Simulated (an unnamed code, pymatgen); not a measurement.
## From a powder pattern to the unit cell

Radiation: Fe Kα (mean) X-rays, λ = 1.93735 Å. One phase. It contains Mo and Sc. Its calculated density is 6.55 g/cm³.

The pattern is calculated, not measured: kinematic powder X-ray diffraction, neutral independent atoms without anomalous dispersion, Lorentz-polarisation factor of an unpolarised beam without monochromator (pymatgen; isotropic B of 1.01 Å² (Mo) and 1.45 Å² (Sc)). Listed are lines of intensity 0.5 or more between 0° and 150°.

| 2θ (°) | d (Å) | I |
| --- | --- | --- |
| 23.106 | 4.8367 | 25.3 |
| 45.038 | 2.5293 | 34.1 |
| 47.226 | 2.4183 | 27.4 |
| 51.213 | 2.2413 | 100.0 |
| 67.309 | 1.7479 | 19.2 |
| 73.859 | 1.6122 | 1.1 |
| 83.112 | 1.4603 | 13.7 |
| 87.724 | 1.3979 | 4.3 |
| 90.880 | 1.3595 | 17.7 |
| 99.987 | 1.2646 | 3.8 |
| 101.593 | 1.2501 | 18.7 |
| 104.693 | 1.2235 | 14.6 |
| 106.473 | 1.2092 | 3.0 |
| 119.625 | 1.1207 | 7.4 |
| 125.234 | 1.0909 | 7.8 |
| 127.018 | 1.0823 | 4.2 |

**Task.** Index the lines, give the cell and say what the absences tell of the space group.

The lines index on hexagonal axes, where 1/d² = 4(h² + hk + k²)/(3a²) + l²/c². Least squares over the listed lines gives 4/(3a²) = 0.156318 and 1/c² = 0.042747 Å⁻².

| 2θ (°) | 1/d² obs | hkl | 1/d² calc |
| --- | --- | --- | --- |
| 23.106 | 0.04275 | 001 | 0.04275 |
| 45.038 | 0.15632 | 100 | 0.15632 |
| 47.226 | 0.17099 | 002 | 0.17099 |
| 51.213 | 0.19906 | 101 | 0.19907 |
| 67.309 | 0.32730 | 102 | 0.32731 |
| 73.859 | 0.38472 | 003 | 0.38473 |
| 83.112 | 0.46896 | 110 | 0.46895 |
| 87.724 | 0.51170 | 111 | 0.51170 |
| 90.880 | 0.54104 | 103 | 0.54104 |
| 99.987 | 0.62527 | 200 | 0.62527 |
| 101.593 | 0.63994 | 112 | 0.63994 |
| 104.693 | 0.66802 | 201 | 0.66802 |
| 106.473 | 0.68396 | 004 | 0.68396 |
| 119.625 | 0.79627 | 202 | 0.79626 |
| 125.234 | 0.84028 | 104 | 0.84028 |
| 127.018 | 0.85368 | 113 | 0.85368 |

Cell: a = 2.9206 Å, c = 4.8367 Å; volume 35.7 Å³.

In the true structure no condition holds for general hkl: the lattice is primitive. The space group sets no further condition on zones or rows. Absences alone leave P3, P-3, P312, P321, P3m1, P31m, P-31m, P-3m1, P6, P-6, P6/m, P622, P6mm, P-6m2, P-62m and P6/mmm; intensities must choose among them.

The cell's mass is ρV/1.6605 = 141 u, which 1 × ScMo (140.90 u each) matches.

Structure used (ScMo, P-6m2 (no. 187)):

```
site  atom    x    y    z
  1f    Mo  2/3  1/3  1/2
  1a    Sc    0    0    0
```

A made-up structure: cell and coordinates come from a PBEsol relaxation of a made-up starting structure.

Wall times of the underlying runs (ScMo), all on 4 threads of Arm Neoverse V2, shared host:

| program | run | level | atoms | k-mesh | cutoff | wall time |
| --- | --- | --- | --- | --- | --- | --- |
| pymatgen | X-ray powder pattern | – | – | – | – | 1 s |
| unnamed code | cell relaxation | PBEsol | 2 | 10×10×6 | 420 eV | 4.5 s |

[Logs are printed without paths, hosts, clocks, repeated set-up lines and the standing remarks that a program may print on its own settings, such as how far it seeks lower states.]

[A formula made up here can match a known compound.]
